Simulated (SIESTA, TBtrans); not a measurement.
**Green-function transport: 9 atomic layers of ZnSe(001), Se-terminated, between Ag(100) leads (relaxed at zero bias, lead layers held)**

Aim: how much does the transmission of 9 atomic layers of ZnSe(001), Se-terminated, between Ag(100) leads (relaxed at zero bias, lead layers held) hang on the level of theory, and what does each level cost? The current runs along the third cell vector; the first and last atoms are layers of the leads.

Calculated with SIESTA 5.4.2 and TBtrans 5.4.2; PBE, numerical atomic orbitals (DZP), PseudoDojo norm-conserving files converted to PSML; other levels are named step by step, in the first sound run; inputs show where later runs differ.

### Step 1. Set-up

The cell holds 35 atoms: 26 Ag, 5 Se and 4 Zn. Its edges and angles: a = 4.150 Å, b = 4.150 Å, c = 39.696 Å, α = 90.0°, β = 90.0°, γ = 90.0°. Regions: left electrode layer, 8 atoms (8 Ag); scattering region, 19 atoms (10 Ag, 5 Se and 4 Zn); right electrode layer, 8 atoms (8 Ag). The structure's axis is c.

### Step 2. Relaxation with the leads held

The cell was put together by a script, and a conductance hangs on how the channel binds, so the channel relaxes first, in a cell of fixed length. The input lists the atoms that are held; the electrode layers are among them, since they must match the electrode run.

RELAX.fdf

```
SystemLabel RELAX
NumberOfAtoms 35
NumberOfSpecies 3
%block ChemicalSpeciesLabel
  1 47 Ag
  2 34 Se
  3 30 Zn
%endblock ChemicalSpeciesLabel
LatticeConstant 1.0 Ang
%block LatticeVectors
  4.150000 0.000000 0.000000
  0.000000 4.150000 0.000000
  0.000000 0.000000 39.695937
%endblock LatticeVectors
AtomicCoordinatesFormat Ang
%block AtomicCoordinatesAndAtomicSpecies
  0.000000 0.000000 1.037500 1
  2.075000 2.075000 1.037500 1
  2.075000 0.000000 3.112500 1
  0.000000 2.075000 3.112500 1
  0.000000 0.000000 5.187500 1
  2.075000 2.075000 5.187500 1
  2.075000 0.000000 7.262500 1
  0.000000 2.075000 7.262500 1
  0.000000 0.000000 9.337500 1
  2.075000 2.075000 9.337500 1
  2.075000 0.000000 11.412500 1
  0.000000 2.075000 11.412500 1
  0.000000 0.000000 13.186556 2
  2.075000 0.000000 14.592534 3
  2.075000 2.075000 15.998512 2
  0.000000 2.075000 17.404490 3
  0.000000 0.000000 18.810468 2
  2.075000 0.000000 20.216447 3
  2.075000 2.075000 21.622425 2
  0.000000 2.075000 23.028403 3
  0.000000 0.000000 24.434381 2
  2.075000 0.000000 26.208437 1
  0.000000 2.075000 26.208437 1
  0.000000 0.000000 28.283437 1
  2.075000 2.075000 28.283437 1
  2.075000 0.000000 30.358437 1
  0.000000 2.075000 30.358437 1
  0.000000 0.000000 32.433437 1
  2.075000 2.075000 32.433437 1
  2.075000 0.000000 34.508437 1
  0.000000 2.075000 34.508437 1
  0.000000 0.000000 36.583437 1
  2.075000 2.075000 36.583437 1
  2.075000 0.000000 38.658437 1
  0.000000 2.075000 38.658437 1
%endblock AtomicCoordinatesAndAtomicSpecies
XC.Functional GGA
XC.Authors PBE
PAO.BasisSize DZP
PAO.EnergyShift 0.01 Ry
PAO.SplitNorm 0.15
Mesh.Cutoff 200 Ry
ElectronicTemperature 1200 K
Spin non-polarized
MaxSCFIterations 100
SCF.MustConverge false
SCF.DM.Tolerance 0.001
SCF.H.Tolerance 0.01 eV
SCF.Mixer.Method Pulay
SCF.Mixer.Weight 0.1
SCF.Mixer.History 8
WriteMullikenPop 1
%block kgrid.MonkhorstPack
  3 0 0 0.0
  0 3 0 0.0
  0 0 1 0.0
%endblock kgrid.MonkhorstPack
MD.TypeOfRun Broyden
MD.Steps 14
MD.MaxForceTol 0.1 eV/Ang
MD.MaxDispl 0.15 Ang
Geometry.Must.Converge false
WriteForces true
WriteMDXmol true
%block Geometry.Constraints
  atom [1 -- 8]
  atom [28 -- 35]
%endblock Geometry.Constraints
```

Run with:

```
$ OMP_NUM_THREADS=1 mpirun -n 4 siesta RELAX.fdf > relax.out
```

Log:

```text
[set-up: chosen lines alone; mixer, timer, moment and ruler lines and repeats of a warning are left out throughout]
                           *  WELCOME TO SIESTA  *
reinit: Reading from file RELAX.fdf
reinit: System Label: RELAX
Semicore shell(s) with  8 electrons included in the valence for Ag
Semicore shell(s) with 10 electrons included in the valence for Se
Semicore shell(s) with  8 electrons included in the valence for Zn
%block PAO.Basis                 # Define Basis set
# WARNING: This information might be incomplete!
Ag                    5                    # Species label, number of l-shells
 n=4   0   1                         # n, l, Nzeta
   2.481
   1.000
 n=5   0   2                         # n, l, Nzeta
   6.899      5.057
   1.000      1.000
 n=4   1   1                         # n, l, Nzeta
   2.799
   1.000
 n=5   1   1                         # n, l, Nzeta
   6.899
   1.000
 n=4   2   2                         # n, l, Nzeta
   4.369      2.859
   1.000      1.000
Se                    4                    # Species label, number of l-shells
 n=4   0   2                         # n, l, Nzeta
   4.566      3.195
   1.000      1.000
 n=4   1   2                         # n, l, Nzeta
   5.831      4.139
   1.000      1.000
 n=3   2   1                         # n, l, Nzeta
   2.360
   1.000
 n=4   2   1                         # n, l, Nzeta
   5.831
   1.000
Zn                    5                    # Species label, number of l-shells
 n=3   0   1                         # n, l, Nzeta
   2.063
   1.000
 n=4   0   2                         # n, l, Nzeta
   5.524      3.917
   1.000      1.000
 n=3   1   1                         # n, l, Nzeta
   2.281
   1.000
 n=4   1   1                         # n, l, Nzeta
   5.524
   1.000
 n=3   2   2                         # n, l, Nzeta
   3.525      2.132
   1.000      1.000
%endblock PAO.Basis
siesta: System type = bulk
initatomlists: Number of atoms, orbitals, and projectors:     35   660   630
redata: Spin configuration                          = none
redata: Mesh Cutoff                                 =   200.0000 Ry
redata: Max. number of SCF Iter                     =      100
Total number of electrons:   654.000000
siesta: k-grid: Number of k-points = 5
  [ 1 -- 8 ]
  [ 28 -- 35 ]
                        Begin Broyden opt. move =      0
Attempting to read DM from file... Failed...
InitMesh: MESH = 36 x 36 x 360 = 466560
InitMesh: Mesh cutoff (required, used) =   200.000   207.975 Ry
[...]
iscf     Eharris(eV)        E_KS(eV)     FreeEng(eV)     dDmax    Ef(eV) dHmax(eV)
   scf:    1  -148249.513033  -148672.914853  -148673.817995  1.517816 -0.154616 50.115599
   scf:    2  -148641.230137  -148718.987013  -148719.588800  0.468749 -0.431146 66.161596
   scf:    3  -148706.626155  -148782.779500  -148783.249764  0.651616 -0.796417 27.570902
   scf:    4  -148674.304762  -148787.459333  -148787.890001  0.184188 -1.068345 54.975728
   scf:    5  -148871.105763  -148859.794151  -148860.268475  0.361087 -1.649897 21.375841
   scf:    6  -148752.942729  -148836.568085  -148836.993952  0.093443 -1.754327 43.491863
   scf:    7  -148879.977519  -148876.715286  -148877.171008  0.188926 -2.057490 12.472395
   scf:    8  -148879.916161  -148878.625041  -148879.078819  0.072573 -2.141794  8.927846
   scf:    9  -148879.592755  -148879.178826  -148879.631893  0.015937 -2.136143  6.907195
   scf:   10  -148880.103230  -148879.926158  -148880.380834  0.051788 -2.109424  1.593940
   scf:   11  -148880.022696  -148879.986893  -148880.444248  0.014039 -2.101261  0.622190
   scf:   12  -148880.012733  -148880.002229  -148880.462060  0.016145 -2.126184  0.267133
[... 43 or more further cycles, with the geometry moves between them ...]
   scf:    1  -148876.760653  -148879.078948  -148879.542988  0.025678 -2.239296  6.758789
   scf:    2   -75504.597005  -124461.878327  -124462.692584  4.394094  0.097562**********
   scf:    3  -149104.200504  -148877.067338  -148877.516533  4.379101 -2.239193 11.864681
   scf:    4  -148879.703813  -148879.696475  -148880.157758  0.013590 -2.218208  3.822855
   scf:    5  -148880.040903  -148880.085069  -148880.546108  0.008216 -2.225548  1.652504
   scf:    6  -148880.110297  -148880.127377  -148880.589137  0.004086 -2.224559  0.570960
   scf:    7  -148880.127882  -148880.134434  -148880.597484  0.004481 -2.217298  0.379750
   scf:    8  -148880.137504  -148880.137452  -148880.600515  0.000823 -2.216911  0.162857
   scf:    9  -148880.138563  -148880.138340  -148880.601429  0.000847 -2.216179  0.050284
   scf:   10  -148880.138206  -148880.138349  -148880.601547  0.000573 -2.216118  0.027606
   scf:   11  -148880.138492  -148880.138434  -148880.601573  0.000238 -2.216090  0.013740
   scf:   12  -148880.138479  -148880.138459  -148880.601591  0.000391 -2.216056  0.005653
SCF Convergence by DM+H criterion
max |DM_out - DM_in|         :     0.0003905611
max |H_out - H_in|      (eV) :     0.0056527150
SCF cycle converged after 12 iterations
[...]
siesta: E_KS(eV) =          -148880.1385
[...]
Max    0.091722    constrained
[...]
outcoor: Relaxed atomic coordinates (Ang):
[...]
siesta: Final energy (eV):
siesta:  Band Struct. =  -21927.127708
siesta:       Kinetic =   58285.119434
siesta:       Hartree =   83266.816137
siesta:         Edftu =       0.000000
siesta:       Eso     =       0.000000
siesta:    Ext. field =       0.000000
siesta:         Exch. =  -20934.157378
siesta:         Corr. =   -1193.322209
siesta:     Bulk bias =       0.000000
siesta:   Exch.-corr. =  -22127.479587
siesta:  Ion-electron = -227956.485170
siesta:       Ion-ion =  -40348.109274
siesta:       Ekinion =       0.000000
siesta: D3 dispersion =       0.000000
siesta:         Total = -148880.138459
siesta:         Fermi =      -2.216056
[...]
WARNING: BASIS_ENTHALPY and BASIS_HARRIS_ENTHALPY files are deprecated. They will be removed in future releases.
[...]
Job completed
Job completed
```

The job ended after 3.4 min (4 MPI ranks of Arm Neoverse V1, shared host; peak memory 0.99 GiB).

The steps of the relaxation:

```csv
step,energy less that of the first step (eV)
1,0.0000
2,-0.0300
3,-0.1023
4,-0.1116
```

The atoms that moved most (Å):

```csv
atom,dx,dy,dz,length
Ag23,0.000,0.000,0.115,0.115
Ag11,0.000,0.000,-0.114,0.114
Zn20,0.000,0.000,-0.062,0.062
Zn14,0.000,0.000,0.061,0.061
Se21,0.000,0.000,-0.061,0.061
Se13,0.000,0.000,0.058,0.058
Ag24,0.000,0.000,0.029,0.029
Ag25,0.000,0.000,0.027,0.027
```

The relaxed structure:

```cif
data_structure
_symmetry_space_group_name_H-M 'P 1'
_symmetry_Int_Tables_number 1
_cell_length_a 4.1500
_cell_length_b 4.1500
_cell_length_c 39.6959
_cell_angle_alpha 90.000
_cell_angle_beta 90.000
_cell_angle_gamma 90.000
_cell_volume 683.66
loop_
_atom_site_label
_atom_site_type_symbol
_atom_site_fract_x
_atom_site_fract_y
_atom_site_fract_z
_atom_site_occupancy
Ag1 Ag 0.00000 0.00000 0.02614 1
Ag2 Ag 0.50000 0.50000 0.02614 1
Ag3 Ag 0.50000 0.00000 0.07841 1
Ag4 Ag 0.00000 0.50000 0.07841 1
Ag5 Ag 0.00000 0.00000 0.13068 1
Ag6 Ag 0.50000 0.50000 0.13068 1
Ag7 Ag 0.50000 0.00000 0.18295 1
Ag8 Ag 0.00000 0.50000 0.18295 1
Ag9 Ag 0.00000 0.00000 0.23459 1
Ag10 Ag 0.50000 0.50000 0.23464 1
Ag11 Ag 0.50000 0.00000 0.28463 1
Ag12 Ag 0.00000 0.50000 0.28801 1
Se13 Se 0.00000 0.00000 0.33364 1
Zn14 Zn 0.50000 0.00000 0.36916 1
Se15 Se 0.50000 0.50000 0.40362 1
Zn16 Zn 0.00000 0.50000 0.43853 1
Se17 Se 0.00000 0.00000 0.47386 1
Zn18 Zn 0.50000 0.00000 0.50917 1
Se19 Se 0.50000 0.50000 0.54409 1
Zn20 Zn 0.00000 0.50000 0.57855 1
Se21 Se 0.00000 0.00000 0.61399 1
Ag22 Ag 0.50000 0.00000 0.65973 1
Ag23 Ag 0.00000 0.50000 0.66313 1
Ag24 Ag 0.00000 0.00000 0.71322 1
Ag25 Ag 0.50000 0.50000 0.71317 1
Ag26 Ag 0.50000 0.00000 0.76496 1
Ag27 Ag 0.00000 0.50000 0.76501 1
Ag28 Ag 0.00000 0.00000 0.81705 1
Ag29 Ag 0.50000 0.50000 0.81705 1
Ag30 Ag 0.50000 0.00000 0.86932 1
Ag31 Ag 0.00000 0.50000 0.86932 1
Ag32 Ag 0.00000 0.00000 0.92159 1
Ag33 Ag 0.50000 0.50000 0.92159 1
Ag34 Ag 0.50000 0.00000 0.97386 1
Ag35 Ag 0.00000 0.50000 0.97386 1
```

Numbers from this step:

| Quantity | Value |
| --- | --- |
| free energy | -148880.6016 eV |
| Fermi energy | -2.216 eV |
| orbitals | 660 |
| largest force component on a free atom | 0.09172 eV/Å |
| geometry steps | 5 |

The path lists 4 of the run's 5 geometries; the energy of the last one is missing from the table. From the first geometry to the last the energy changes by -0.132 eV.

### Step 3. One principal layer of the lead

This step: PBE, numerical atomic orbitals (DZP), PseudoDojo norm-conserving files converted to PSML; periodic bulk run (SIESTA 5.4.2).

System of this step: principal layer of the lead. The cell holds 8 atoms: 8 Ag. Its edges and angles: a = 4.150 Å, b = 4.150 Å, c = 8.300 Å, α = 90.0°, β = 90.0°, γ = 90.0°. The structure's axis is c.

The half-infinite leads enter through self-energies, which come from the Hamiltonian of one bulk principal layer. This run also gives the lead's Fermi level, to which the junction is matched.

ELEC.fdf

```
SystemLabel ELEC
NumberOfAtoms 8
NumberOfSpecies 3
%block ChemicalSpeciesLabel
  1 47 Ag
  2 34 Se
  3 30 Zn
%endblock ChemicalSpeciesLabel
LatticeConstant 1.0 Ang
%block LatticeVectors
  4.150000 0.000000 0.000000
  0.000000 4.150000 0.000000
  0.000000 0.000000 8.300000
%endblock LatticeVectors
AtomicCoordinatesFormat Ang
%block AtomicCoordinatesAndAtomicSpecies
  0.000000 0.000000 1.037500 1
  2.075000 2.075000 1.037500 1
  2.075000 0.000000 3.112500 1
  0.000000 2.075000 3.112500 1
  0.000000 0.000000 5.187500 1
  2.075000 2.075000 5.187500 1
  2.075000 0.000000 7.262500 1
  0.000000 2.075000 7.262500 1
%endblock AtomicCoordinatesAndAtomicSpecies
XC.Functional GGA
XC.Authors PBE
PAO.BasisSize DZP
PAO.EnergyShift 0.01 Ry
PAO.SplitNorm 0.15
Mesh.Cutoff 300 Ry
ElectronicTemperature 300 K
Spin non-polarized
MaxSCFIterations 200
SCF.MustConverge true
SCF.DM.Tolerance 0.0001
SCF.H.Tolerance 0.001 eV
SCF.Mixer.Method Pulay
SCF.Mixer.Weight 0.05
SCF.Mixer.History 10
WriteMullikenPop 1
%block kgrid.MonkhorstPack
  6 0 0 0.0
  0 6 0 0.0
  0 0 12 0.0
%endblock kgrid.MonkhorstPack
Diag.ParallelOverK true
TS.HS.Save true
TS.DE.Save true
```

Run with:

```
$ OMP_NUM_THREADS=1 mpirun -n 4 siesta ELEC.fdf > periodic.lead.out
```

Log:

```text
[set-up: chosen lines alone; mixer, timer, moment and ruler lines and repeats of a warning are left out throughout]
                           *  WELCOME TO SIESTA  *
reinit: Reading from file ELEC.fdf
reinit: System Label: ELEC
Semicore shell(s) with  8 electrons included in the valence for Ag
Semicore shell(s) with 10 electrons included in the valence for Se
Semicore shell(s) with  8 electrons included in the valence for Zn
%block PAO.Basis                 # Define Basis set
# WARNING: This information might be incomplete!
Ag                    5                    # Species label, number of l-shells
 n=4   0   1                         # n, l, Nzeta
   2.481
   1.000
 n=5   0   2                         # n, l, Nzeta
   6.899      5.057
   1.000      1.000
 n=4   1   1                         # n, l, Nzeta
   2.799
   1.000
 n=5   1   1                         # n, l, Nzeta
   6.899
   1.000
 n=4   2   2                         # n, l, Nzeta
   4.369      2.859
   1.000      1.000
Se                    4                    # Species label, number of l-shells
 n=4   0   2                         # n, l, Nzeta
   4.566      3.195
   1.000      1.000
 n=4   1   2                         # n, l, Nzeta
   5.831      4.139
   1.000      1.000
 n=3   2   1                         # n, l, Nzeta
   2.360
   1.000
 n=4   2   1                         # n, l, Nzeta
   5.831
   1.000
Zn                    5                    # Species label, number of l-shells
 n=3   0   1                         # n, l, Nzeta
   2.063
   1.000
 n=4   0   2                         # n, l, Nzeta
   5.524      3.917
   1.000      1.000
 n=3   1   1                         # n, l, Nzeta
   2.281
   1.000
 n=4   1   1                         # n, l, Nzeta
   5.524
   1.000
 n=3   2   2                         # n, l, Nzeta
   3.525      2.132
   1.000      1.000
%endblock PAO.Basis
siesta: System type = bulk
initatomlists: Number of atoms, orbitals, and projectors:      8   152   144
redata: Spin configuration                          = none
redata: Mesh Cutoff                                 =   300.0000 Ry
redata: Max. number of SCF Iter                     =      200
Total number of electrons:   152.000000
siesta: k-grid: Number of k-points = 240
Attempting to read DM from file... Failed...
InitMesh: MESH = 48 x 48 x 90 = 207360
InitMesh: Mesh cutoff (required, used) =   300.000   324.961 Ry
[...]
iscf     Eharris(eV)        E_KS(eV)     FreeEng(eV)     dDmax    Ef(eV) dHmax(eV)
   scf:    1   -33626.765966   -33702.367965   -33702.377704  1.337438 -0.231572 13.179161
   scf:    2   -33720.193649   -33711.501987   -33711.512047  0.179377 -0.526206 11.363731
   scf:    3   -33748.043763   -33737.054961   -33737.061455  0.850529 -1.933627  0.555335
   scf:    4   -33736.408120   -33736.864621   -33736.870431  0.087527 -2.103785  1.002022
   scf:    5   -33737.217442   -33737.090571   -33737.097038  0.108393 -2.141066  0.178286
   scf:    6   -33737.091818   -33737.094392   -33737.100808  0.011917 -2.100508  0.074583
   scf:    7   -33737.095800   -33737.095522   -33737.101974  0.007305 -2.106330  0.007785
mix: Pulay -- inversion failed, > SVD [rank/size] 3 / 6
   scf:    8   -33737.095524   -33737.095523   -33737.101975  0.000057 -2.106058  0.007202
   scf:    9   -33737.095532   -33737.095528   -33737.101979  0.000145 -2.106015  0.005878
   scf:   10   -33737.095534   -33737.095531   -33737.101982  0.000119 -2.105980  0.004802
   scf:   11   -33737.095535   -33737.095533   -33737.101983  0.000097 -2.105953  0.003923
   scf:   12   -33737.095536   -33737.095535   -33737.101985  0.000100 -2.105977  0.003268
   scf:   13   -33737.095541   -33737.095539   -33737.101987  0.000335 -2.105829  0.000022
   scf:   14   -33737.095539   -33737.095539   -33737.101987  0.000000 -2.105829  0.000021
SCF Convergence by DM+H criterion
max |DM_out - DM_in|         :     0.0000002941
max |H_out - H_in|      (eV) :     0.0000211428
SCF cycle converged after 14 iterations
[...]
siesta: E_KS(eV) =           -33737.0955
[...]
Max    0.000479    constrained
[...]
siesta: Final energy (eV):
siesta:  Band Struct. =   -4818.943454
siesta:       Kinetic =   11528.622797
siesta:       Hartree =    7948.866836
siesta:         Edftu =       0.000000
siesta:       Eso     =       0.000000
siesta:    Ext. field =       0.000000
siesta:         Exch. =   -4763.548441
siesta:         Corr. =    -275.729129
siesta:     Bulk bias =       0.000000
siesta:   Exch.-corr. =   -5039.277570
siesta:  Ion-electron =  -28027.602796
siesta:       Ion-ion =  -20147.704805
siesta:       Ekinion =       0.000000
siesta: D3 dispersion =       0.000000
siesta:         Total =  -33737.095539
siesta:         Fermi =      -2.105829
[...]
WARNING: BASIS_ENTHALPY and BASIS_HARRIS_ENTHALPY files are deprecated. They will be removed in future releases.
[...]
Mulliken Atomic Populations:
Atom #   charge [q] valence [e]  Species
     1    -0.000000   19.000000  Ag
     2     0.000000   19.000000  Ag
     3    -0.000000   19.000000  Ag
     4     0.000000   19.000000  Ag
     5    -0.000000   19.000000  Ag
     6     0.000000   19.000000  Ag
     7    -0.000000   19.000000  Ag
     8     0.000000   19.000000  Ag
--------------------
 Total     0.000000
[...]
Job completed
Job completed
```

Elapsed: 26 s, on 4 MPI ranks; peak memory 0.83 GiB.

This step gave:

```yaml
free_energy: -33737.1020 eV
fermi_energy: -2.106 eV
orbitals: 152
largest_coupling_past_the_next_principal_layer: 0 eV
```

SIESTA lists orbital radii in bohr. The longest on the lead's atoms, 6.90 bohr, is 3.65 Å, so two such orbitals overlap up to 7.30 Å; the nearest atoms of layers two apart are 10.58 Å apart. The projectors of the pseudopotentials let the Hamiltonian reach a little farther than the overlap.

The open system couples each principal layer to its neighbours alone. The stored Hamiltonian has no element past the next layer.

(Continued in part 2 of 3.)

[Logs are printed without paths, hosts, clocks, repeated set-up lines and the standing remarks that a program may print on its own settings, such as how far it seeks lower states.]

[Hosts, paths, dates, database ids (printed as entryN), source tags and the programs' standing remarks are cut or masked in the printed files.]

[The hand estimate by Mott's formula is printed only where it lies within 25 % of the full integral.]
